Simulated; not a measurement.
# Simulated STM of Cr monolayer on Mo(110), started antiferromagnetic, part 4 of 5

Aim: Tersoff-Hamann images and vacuum spectra of Cr monolayer on Mo(110), started antiferromagnetic.

Plane-wave DFT, PBE, built-in PAW (the session's first sound run).

So far, work function, upper face (eV): step 2 (relaxation, PBE) 4.34; step 3 (images and spectra, PBE) 4.32; step 4 (another functional: hamiltonian.xc = "lda") 4.62.

## Step 5: Another functional: hamiltonian.xc = "rpbe"

This step: plane-wave DFT, RPBE, built-in PAW; Tersoff-Hamann images, but for the change named below.

The geometry is kept and the functional is RPBE; other changes against the main runs: but for the change named below files.

File input.yaml:

```yaml
crystal:
  lattice:
    - [4.4547727215, 0.0, 0.0]
    - [0.0, 3.15, 0.0]
    - [0.0, 0.0, 25.7793735128]
  atoms:
    - { symbol: Mo, position: [0.0, 0.0, 0.3297209684] }
    - { symbol: Mo, position: [0.5, 0.5, 0.3297209684] }
    - { symbol: Mo, position: [0.0, 0.5, 0.4161228494] }
    - { symbol: Mo, position: [0.5, 0.0, 0.4161228494] }
    - { symbol: Mo, position: [0.0, 0.0, 0.5032176356] }
    - { symbol: Mo, position: [0.5, 0.5, 0.503217626] }
    - { symbol: Mo, position: [0.0, 0.5, 0.5898519165] }
    - { symbol: Mo, position: [0.5, 0.0, 0.5898518994] }
    - { symbol: Cr, position: [0.0, 0.0, 0.6698934473], spin: 3.0 }
    - { symbol: Cr, position: [0.5, 0.5, 0.6698934357], spin: -3.0 }
magnetization:
  spin_polarized: true
kpoints:
  mp_grid: { grid: [14, 20, 1] }
hamiltonian:
  xc: rpbe
scf:
  occupations: { method: fermi_dirac, width: 0.05 }
  convergence: { dr2_threshold: 1.0e-09 }
  n_extra_bands: 22
efield:
  axis: 3
  dipole_correction: true
  ramp_position: 0.97
  ramp_width: 0.06
output:
  band_densities: [{ e_range: [-0.7, 0] }, { e_range: [0, 0.7] }]
  write_potential: true
  write_density: true
  volumetric_format: npy
```

Command:

```bash
> dft run input.yaml --threads 4 --pin off --max-ram 12288MiB --backend cpu --events-out ev --progress --plain --runs-dir out
```

Numbers of over 12 decimals in the logs are rounded to 6 here.

The log of the run:

```text
[...]
Crystal: 10 atoms, lattice volume = 361.750 Å³
Basis set: ecut = 420 eV, 7071 PW (Γ)
Bands: 92, of which v1, the nominal top of the filled ones, is band 70 counted from 1 (69 counted from 0)
Symmetry: 4 space group operations
k-points: 88 of 280
[...]
Starting moments: Σ|m| = 6 μB on 2 of 10 sites
[...]
SCF iter   1: F=—  HF=-46471.106983 eV  |F-HF|=—  |Δ(HF+E_count)|=         —  Δρ=4.24e-2 (↑4.24e-2 ↓4.24e-2)  dr2=5.92e1  dr2_m=5.55e-1  M=0.000 μB ∫|m|=4.989 μB  β_m=0.30  ethr=3.10e-3  p=-0.000 e·Å  D=-4.63e-7 V/Å  ΔV_dip=0.00 eV  dr2_dipole=7.85e-1  V_vac-E_F(+/−)=6.12/6.12 eV  ⟨swp⟩=8.4  Hψ=76106  notcnv=0  defer=179
[...]
SCF iter  16: F=-46463.869325 eV  HF=-46463.869325 eV  |F-HF|=3.86e-10  |Δ(HF+E_count)|=  6.48e-10  Δρ=9.95e-8 (↑9.95e-8 ↓9.06e-8)  dr2=2.13e-10  dr2_m=1.32e-11  M=0.000 μB ∫|m|=7.227 μB  ethr=1.00e-12  p=0.023 e·Å  D=1.15e-2 V/Å  ΔV_dip=-0.30 eV  dr2_dipole=1.85e-13  V_vac-E_F(+/−)=4.17/4.47 eV  ⟨swp⟩=10.2  Hψ=64580  notcnv=0
SCF 1 converged in 16 iterations: F = -46463.869325 eV  dr2 = 2.13e-10
[...]
SCF converged after 16 iterations
Magnetization: 0.0000 μB (70.0000 up, 70.0000 down)
Absolute magnetization: 7.2280 μB (∫|ρ↑−ρ↓|, with the PAW one-centre terms)
[...]
Per-site moments (μB) at R_I (Å): [(0.081926, 1.125292), (-0.081926, 1.125292), (-0.025558, 1.125292), (0.025558, 1.125292), (0.102610, 1.125292), (-0.102610, 1.125292), (-0.324795, 1.070780), (0.324795, 1.070780), (2.674594, 1.070780), (-2.674594, 1.070780)]
Free energy (F): -46463.869325 eV
[...]
Internal energy: -46463.781230 eV  (E = F + TS)
E sigma→0 (E₀):  -46463.825278 eV
Entropy (-TS):   -0.088096 eV (-8.810 meV/atom)
Fermi energy:    6.153509 eV
Dipole field:    D = 0.011549 V/Å  (p = 0.023088 e·Å, saw-weighted, corrected)
Work function:   Φ+ = 4.1692 eV   Φ− = 4.4669 eV
[...]
--- Band table (eV; the first three rows and the last of 176) ---
  k-point 0 ↑: bands = [... 66 lower, 5.4528, 6.1965, 6.4729, 6.4825, 6.7220, 6.8910, 7.0916, 7.2236, ... 18 higher]
  k-point 1 ↑: bands = [... 66 lower, 5.4569, 6.1505, 6.4047, 6.4568, 6.7436, 6.9516, 7.1216, 7.1986, ... 18 higher]
  k-point 2 ↑: bands = [... 66 lower, 5.4478, 6.0084, 6.3035, 6.4073, 6.7078, 6.9805, 7.1031, 7.2570, ... 18 higher]
  k-point 87 ↓: bands = [... 66 lower, 6.4632, 6.5375, 6.6943, 7.4621, 7.5848, 7.6144, 7.6175, 7.6497, ... 18 higher]
--- Band densities, each state counted as filled ---
  window                                       electrons  max residual (eV)  cut levels
  e_range: [-0.7, 0]                 2.717857 + 2.717857             3.1e-6           0
  e_range: [0, 0.7]                  3.735714 + 3.735714             4.8e-4           0
```

The job ended after 3.2 min (4 threads of AMD EPYC 9R14 (Zen 4), shared host; peak memory 5.4 GiB).

This step gave:

| Item | Value |
| --- | --- |
| energy at zero smearing | -46463.8253 eV |
| work function, upper face | 4.169 eV |
| work function, lower face | 4.467 eV |
| decay constant at -0.7 V | 1.100 Å⁻¹ |
| decay constant at +0.7 V | 1.011 Å⁻¹ |

Tip height over the top atom over a1 and a2. Constant current at the density 6.329e-04 e/Å^3, sample bias -0.7 V.

Values in Å, 12 rows by 16 columns, each cell a mean:
```
2.999 3.001 3.005 3.007 3.006 3.001 2.994 2.989 2.987 2.991 2.998 3.004 3.007 3.007 3.003 3.000
2.997 2.999 3.004 3.006 3.006 3.002 2.996 2.990 2.989 2.993 2.999 3.004 3.007 3.006 3.002 2.998
2.994 2.996 3.001 3.005 3.006 3.003 2.998 2.993 2.992 2.995 3.000 3.005 3.006 3.004 2.999 2.995
2.990 2.994 2.999 3.004 3.007 3.005 3.001 2.996 2.995 2.998 3.003 3.006 3.006 3.002 2.996 2.992
2.988 2.992 2.998 3.004 3.007 3.006 3.003 2.999 2.998 3.000 3.005 3.007 3.006 3.002 2.995 2.989
2.987 2.991 2.998 3.004 3.007 3.007 3.004 3.000 3.000 3.002 3.005 3.008 3.006 3.001 2.994 2.989
2.987 2.991 2.998 3.004 3.007 3.007 3.003 3.000 2.999 3.001 3.005 3.007 3.006 3.001 2.994 2.989
2.989 2.993 2.999 3.004 3.007 3.006 3.002 2.998 2.997 2.999 3.004 3.006 3.006 3.002 2.996 2.990
2.992 2.995 3.000 3.005 3.006 3.004 2.999 2.995 2.994 2.996 3.001 3.005 3.006 3.003 2.998 2.993
2.995 2.998 3.003 3.006 3.006 3.002 2.996 2.992 2.990 2.994 2.999 3.004 3.007 3.005 3.001 2.996
2.998 3.000 3.005 3.007 3.006 3.002 2.995 2.989 2.988 2.992 2.998 3.004 3.007 3.006 3.003 2.999
3.000 3.002 3.005 3.008 3.006 3.001 2.994 2.989 2.987 2.991 2.998 3.004 3.007 3.007 3.004 3.000
```
Columns: a1 from 0 to 0.967; rows upwards: a2 from 0 to 0.958.

Tip height over the top atom over a1 and a2. Constant current at the density 6.329e-04 e/Å^3, sample bias -0.7 V, tip polarisation 0.4 along the up spin.

Ten even steps from '0' (2.91 Å) to '9' (3.07 Å):
```
999998877654332223345677889999
999998876654322222345667889999
999988876544322222344567888999
999888776543322122334567788899
888887766543221112234566778888
888877665443211111234456677888
887777655432211011223455677778
777776654432110001123445667777
777766554332100000123345566777
776666554322100000122345566667
666665544321100000112344556666
666665544321100000112344556666
666665544321100000112344556666
776666554322100000122345566667
777766554332100000123345566777
777776654432110001123445667777
887777655432211011223455677778
888877665443211111234456677888
888887766543221112234566778888
999888776543322122334567788899
999988876544322222344567888999
999998876654322222345667889999
999998877654332223345677889999
999998877654332223345677889999
```
Columns: a1 from 0 to 0.967; rows upwards: a2 from 0 to 0.958.

Tip height over the top atom over a1 and a2. Constant current at the density 1.058e-03 e/Å^3, sample bias +0.7 V.

Ten even steps from '_' (2.972 Å) to '@' (3.020 Å):
```
@@@@@@@@@@%%##****==--::..__________..::--==****##%%@@@@@@@@
@@@@@@@@%%%%##****++--::::..______..::::--++****##%%%%@@@@@@
%%%%%%%%%%####****++==--::::......::::--==++****####%%%%%%%%
##############****++====--::::::::::--====++****############
******************++++++====------====++++++****************
++++++++++************++++++++++++++++++************++++++++
----====++++++**********************************++++++====--
::::::--====++****##########################****++====--::::
....::::--==++****####%%%%%%%%%%%%%%%%%%####****++==--::::..
____..::::--++****##%%%%@@@@@@@@@@@@@@%%%%##****++--::::..__
______..::--==****##%%@@@@@@@@@@@@@@@@@@%%##****==--::..____
______..::--==****##%%@@@@@@@@@@@@@@@@@@%%##****==--::..____
______..::--==****##%%@@@@@@@@@@@@@@@@@@%%##****==--::..____
____..::::--++****##%%%%@@@@@@@@@@@@@@%%%%##****++--::::..__
....::::--==++****####%%%%%%%%%%%%%%%%%%####****++==--::::..
::::::--====++****##########################****++====--::::
----====++++++**********************************++++++====--
++++++++++************++++++++++++++++++************++++++++
******************++++++====------====++++++****************
##############****++====--::::::::::--====++****############
%%%%%%%%%%####****++==--::::......::::--==++****####%%%%%%%%
@@@@@@@@%%%%##****++--::::..______..::::--++****##%%%%@@@@@@
@@@@@@@@@@%%##****==--::..__________..::--==****##%%@@@@@@@@
@@@@@@@@@@%%##****==--::..__________..::--==****##%%@@@@@@@@
```
Columns: a1 from 0 to 0.967; rows upwards: a2 from 0 to 0.958.

Tip height over the top atom over a1 and a2. Constant current at the density 1.058e-03 e/Å^3, sample bias +0.7 V, tip polarisation 0.4 along the up spin.

Ten even steps from '_' (2.90 Å) to '@' (3.11 Å):
```
@@@@@@@@%%%%##**++==--::..__________..::--==++**##%%%%@@@@@@
@@@@@@@@%%####**++==--::..__________..::--==++**####%%@@@@@@
@@@@@@%%%%##****++==--::..__________..::--==++****##%%%%@@@@
@@@@%%%%%%##**++====--::..__________..::--====++**##%%%%%%@@
%%%%%%%%####**++==--::::..__________..::::--==++**####%%%%%%
%%%%######****++==--::....__________....::--==++****######%%
########****++++==--::....__________....::--==++++****######
######****++++====--::....__________....::--====++++****####
**********++++==----::....__________....::----==++++********
********++++====--::::....__________....::::--====++++******
******++++++====--::::....__________....::::--====++++++****
******++++++====--::::....__________....::::--====++++++****
******++++++====--::::....__________....::::--====++++++****
********++++====--::::....__________....::::--====++++******
**********++++==----::....__________....::----==++++********
######****++++====--::....__________....::--====++++****####
########****++++==--::....__________....::--==++++****######
%%%%######****++==--::....__________....::--==++****######%%
%%%%%%%%####**++==--::::..__________..::::--==++**####%%%%%%
@@@@%%%%%%##**++====--::..__________..::--====++**##%%%%%%@@
@@@@@@%%%%##****++==--::..__________..::--==++****##%%%%@@@@
@@@@@@@@%%####**++==--::..__________..::--==++**####%%@@@@@@
@@@@@@@@%%%%##**++==--::..__________..::--==++**##%%%%@@@@@@
@@@@@@@@%%%%##**++==--::..__________..::--==++**##%%%%@@@@@@
```
Columns: a1 from 0 to 0.967; rows upwards: a2 from 0 to 0.958.

Site moment by atom:

```tsv
atom	site moment (μB)
Mo1	0.08
Mo2	-0.08
Mo3	-0.03
Mo4	0.03
Mo5	0.10
Mo6	-0.10
Mo7	-0.32
Mo8	0.32
Cr9	2.67
Cr10	-2.67
```

The work function comes to 4.17 eV, -0.15 eV from the first level.

## Step 6: Varying the input

This step: plane-wave DFT, PBE, built-in PAW; Tersoff-Hamann images.

A run with a changed input: it repeats the earlier run that gave the images with kpoints.mp_grid.grid from [14, 20, 1] to [4, 5, 1]; its output block differs too.

input.yaml: that of step 5 with these lines changed.

```diff
@@ -19,5 +19,5 @@
 kpoints:
-  mp_grid: { grid: [14, 20, 1] }
+  mp_grid: { grid: [4, 5, 1] }
 hamiltonian:
-  xc: rpbe
+  xc: pbe
 scf:
```

The log of the run:

```text
[...]
Crystal: 10 atoms, lattice volume = 361.750 Å³
Basis set: ecut = 420 eV, 7071 PW (Γ)
Bands: 92, of which v1, the nominal top of the filled ones, is band 70 counted from 1 (69 counted from 0)
Symmetry: 4 space group operations
k-points: 9 of 20
[...]
Starting moments: Σ|m| = 6 μB on 2 of 10 sites
[...]
SCF iter   1: F=—  HF=-46406.022432 eV  |F-HF|=—  |Δ(HF+E_count)|=         —  Δρ=4.40e-2 (↑4.40e-2 ↓4.40e-2)  dr2=5.54e1  dr2_m=7.66e-1  M=0.000 μB ∫|m|=4.743 μB  β_m=0.30  ethr=3.10e-3  p=-0.000 e·Å  D=-4.63e-7 V/Å  ΔV_dip=0.00 eV  dr2_dipole=3.81e-1  V_vac-E_F(+/−)=6.22/6.22 eV  ⟨swp⟩=8.4  Hψ=7640  notcnv=0  defer=21
[...]
SCF iter  15: F=-46398.203701 eV  HF=-46398.203701 eV  |F-HF|=7.57e-10  |Δ(HF+E_count)|=  2.76e-10  Δρ=1.58e-7 (↑1.01e-7 ↓1.58e-7)  dr2=5.16e-10  dr2_m=2.46e-11  M=0.000 μB ∫|m|=6.868 μB  ethr=1.00e-12  p=0.024 e·Å  D=1.19e-2 V/Å  ΔV_dip=-0.31 eV  dr2_dipole=1.49e-10  V_vac-E_F(+/−)=4.25/4.55 eV  ⟨swp⟩=9.4  Hψ=7539  notcnv=0
SCF 1 converged in 15 iterations: F = -46398.203701 eV  dr2 = 5.16e-10
[...]
SCF converged after 15 iterations
Magnetization: 0.0000 μB (70.0000 up, 70.0000 down)
Absolute magnetization: 6.8688 μB (∫|ρ↑−ρ↓|, with the PAW one-centre terms)
[...]
Per-site moments (μB) at R_I (Å): [(0.028205, 1.125292), (-0.028205, 1.125292), (-0.031050, 1.125292), (0.031050, 1.125292), (0.101243, 1.125292), (-0.101243, 1.125292), (-0.325944, 1.070780), (0.325944, 1.070780), (2.569915, 1.070780), (-2.569912, 1.070780)]
Free energy (F): -46398.203701 eV
[...]
Internal energy: -46398.122581 eV  (E = F + TS)
E sigma→0 (E₀):  -46398.163141 eV
Entropy (-TS):   -0.081119 eV (-8.112 meV/atom)
Fermi energy:    6.068034 eV
Dipole field:    D = 0.011895 V/Å  (p = 0.023779 e·Å, saw-weighted, corrected)
Work function:   Φ+ = 4.2481 eV   Φ− = 4.5547 eV
[...]
--- Band table (eV; the first three rows and the last of 18) ---
  k-point 0 ↑: bands = [... 66 lower, 5.3647, 6.0925, 6.3810, 6.3909, 6.6182, 6.7671, 6.9890, 7.1029, ... 18 higher]
  k-point 1 ↑: bands = [... 66 lower, 5.3142, 5.5397, 6.0396, 6.1178, 6.2117, 6.7474, 6.7588, 6.9089, ... 18 higher]
  k-point 2 ↑: bands = [... 66 lower, 4.8569, 5.2155, 5.4502, 5.4823, 5.7169, 6.0122, 6.1615, 6.3596, ... 18 higher]
  k-point 8 ↓: bands = [... 66 lower, 5.7796, 6.1040, 6.5182, 6.7946, 7.0859, 7.1585, 7.3142, 7.3830, ... 18 higher]
--- Band densities, each state counted as filled ---
  window                                       electrons  max residual (eV)  cut levels
  e_range: [-0.7, 0]                 2.750000 + 2.750000             2.1e-6           0
  e_range: [0, 0.7]                  4.300000 + 4.300000             4.6e-4           0
```

Elapsed: 19 s, on 4 threads; peak memory 1.4 GiB.

```tsv
quantity	this run	earlier run	difference
work function, upper face (eV)	4.248	4.317	-0.069
work function, lower face (eV)	4.555	4.620	-0.065
dipole along the normal (e·Å)	0.02378	0.02348	3.0e-4
decay constant at -0.7 V (Å⁻¹)	1.129	1.132	-0.0027
corrugation at -0.7 V, setpoint from 3 Å (Å)	0.02030	0.01826	0.0020
corrugation at -0.7 V, setpoint from 3 Å, polarised tip (Å)	0.1220	0.1439	-0.022
decay constant at +0.7 V (Å⁻¹)	1.044	1.049	-0.0046
corrugation at +0.7 V, setpoint from 3 Å (Å)	0.05087	0.05023	6.4e-4
```

What moves beyond 0.01 in its unit (for the dipole 0.5 % and 5e-5 e·Å, for corrugations under 0.1 Å a tenth of their size): work function, upper face (-0.0689 eV), work function, lower face (-0.065 eV), dipole along the normal (+0.000302 e·Å) and corrugation at -0.7 V, setpoint from 3 Å, polarised tip (-0.022 Å).

The change shows in the results, which are not taken further.

(Continued in part 5 of 5.)

[Logs are printed without paths, hosts, clocks, repeated set-up lines and the standing remarks that a program may print on its own settings, such as how far it seeks lower states.]

[Hosts, paths, dates, database ids (printed as entryN), source tags and the programs' standing remarks are cut or masked in the printed files.]
